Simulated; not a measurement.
### The stack of 1T-ZrS2 under 1T-SnSTe, shifted by a third of the diagonal between two gates

The cell holds 6 atoms: 3 S, 1 Zr, 1 Te and 1 Sn. Cell: a = 3.655 Å, b = 3.655 Å, c = 47.859 Å, α = 90.0°, β = 90.0°, γ = 120.0°. Regions: layer 1: 1T-ZrS2, 3 atoms (2 S and 1 Zr); layer 2: 1T-SnSTe, 3 atoms (1 Te, 1 Sn and 1 S). Vacuum lies along c.

* method: plane-wave DFT, PBEsol-D3(BJ), built-in PAW (and 2 further levels or steps)
* program: unnamed code
* settings of one run: cutoff 420 eV, 48×48×1 k-mesh, Fermi-Dirac occupations, smearing width 0.02585 eV, 2 layers, stack of 1T-ZrS2 under 1T-SnSTe, shifted by a third of the diagonal, gates two, alike, added electrons 0, PAW set soft 2, distance from the layer to a gate 6 Å
* cost: 11 runs, 64 min in all on 4 threads of Arm Neoverse V2, shared host (the runs of this entry)
* notes: The program’s warnings: xc potential rough in thin density. The main runs have no spin polarisation; a magnetic state could lie lower and would change these results. Spin-orbit coupling is left out, which matters for the bands of elements this heavy.
* gap with uncharged gates: none
* gate voltage at 11×10¹³ holes per cm²: -5.18 V
* gate voltage at 6×10¹³ electrons per cm²: +2.77 V
* total capacitance near 9×10¹³ holes per cm²: 3.37 µF/cm²

Putting 11×10¹³ holes per cm² on the layer takes -5.18 V on the gates; how far the Fermi level moves against the bands is taken for single layers without spin and with an even electron count alone. Plates 6 Å apart on both sides would give 2.95 µF/cm² in vacuum; the computed total runs from 3.4 to 3.48 µF/cm². A value over that of the plates means that the screening charge has its centre outside the outer atoms; a low density of states works the other way.

[Hosts, paths, dates, database ids (printed as entryN), source tags and the programs' standing remarks are cut or masked in the printed files.]

[Maps of the electrostatic potential energy from the program leave out the sawtooth potential of an applied field or a dipole correction, so their vacuum need not be flat; planar profiles and work functions include it.]
